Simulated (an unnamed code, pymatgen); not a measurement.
**What does Fe3CuP4 look like in a diffractometer?**

Space group Pm (no. 6), a = 4.9948 Å, b = 3.2894 Å, c = 5.5854 Å, β = 90.63°.

| site | atom | x | y | z |
| --- | --- | --- | --- | --- |
| 1b | Cu | 0.5062 | 1/2 | 0.6907 |
| 1a | Fe | 0.9955 | 0 | 0.1992 |
| 1a | Fe | 0.5003 | 0 | 0.2978 |
| 1b | Fe | 0.9992 | 1/2 | 0.8044 |
| 1a | P | 0.8320 | 0 | 0.5755 |
| 1a | P | 0.2913 | 0 | 0.9280 |
| 1b | P | 0.1822 | 1/2 | 0.4112 |
| 1b | P | 0.7061 | 1/2 | 0.0998 |

The structure is made up (other elements in a known structure type) and was relaxed with DFT (PBEsol) in that symmetry; it need not be stable.

Predict the lines for X-rays of λ = 0.5 Å, 1° to 14° (lines of intensity 0.1 or more), with no thermal factor.

| 2θ (°) | d (Å) | I | hkl |
| --- | --- | --- | --- |
| 5.131 | 5.5851 | 0.2 | 001 |
| 5.738 | 4.9945 | 0.2 | 100 |
| 7.658 | 3.7435 | 5.2 | 1 0 -1 |
| 7.743 | 3.7028 | 6.7 | 101 |
| 8.718 | 3.2894 | 0.2 | 010 |
| 10.121 | 2.8343 | 100.0 | 011 |
| 10.272 | 2.7925 | 29.3 | 002 |
| 10.443 | 2.7471 | 0.6 | 110 |
| 11.491 | 2.4973 | 30.6 | 200 |
| 11.613 | 2.4710 | 29.4 | 1 1 -1 |
| 11.669 | 2.4592 | 15.7 | 111 |
| 11.719 | 2.4489 | 9.4 | 1 0 -2 |
| 11.829 | 2.4261 | 14.5 | 102 |
| 12.540 | 2.2892 | 0.4 | 2 0 -1 |
| 12.643 | 2.2705 | 2.6 | 201 |
| 13.488 | 2.1288 | 0.5 | 012 |

The strongest lines are 011 at 10.12°, 200 at 11.49° and 1 1 -1 at 11.61°. Calculated with pymatgen: kinematic powder X-ray diffraction, neutral independent atoms without anomalous dispersion, Lorentz-polarisation factor of an unpolarised beam without monochromator.

Intensity goes as |F|² × multiplicity × Lorentz-polarisation factor, with F = Σ f exp(−B s²) × Σ exp 2πi(hx + ky + lz) over the elements, s = sin θ/λ (f in electrons):

| hkl | s (Å⁻¹) | Cu: f·T × phase sum | Fe: f·T × phase sum | P: f·T × phase sum | abs F | m | LP | I |
| --- | --- | --- | --- | --- | --- | --- | --- | --- |
| 011 | 0.176 | 24.43 × (0.36+0.93i) | 20.89 × (-0.32+2.85i) | 10.91 × (0.05-2.01i) | 60.4 | 4 | 254.1 | 100.0 |
| 1 0 -1 | 0.134 | 25.95 × (0.40-0.92i) | 22.44 × (0.92+0.94i) | 12.11 × (-1.35+0.15i) | 14.7 | 2 | 445.5 | 5.2 |
| 001 | 0.090 | 27.41 × (-0.36-0.93i) | 24.05 × (0.35+0.96i) | 13.45 × (-0.03+0.22i) | 2.0 | 2 | 995.2 | 0.2 |

For 011, |F| is 46 % of what all atoms in phase would give; for 001 it is 1 %.

Run times and hardware (Fe3CuP4), all on 4 threads of Intel Xeon Platinum 8488C (Sapphire Rapids), shared host:

| program | run | level | atoms | k-mesh | cutoff | wall time |
| --- | --- | --- | --- | --- | --- | --- |
| pymatgen | X-ray powder pattern | – | – | – | – | 1.5 s |
| unnamed code | cell relaxation | PBEsol, spin-polarised | 8 | 5×8×5 | 420 eV | 3 min |

[A formula made up here can match a known compound.]
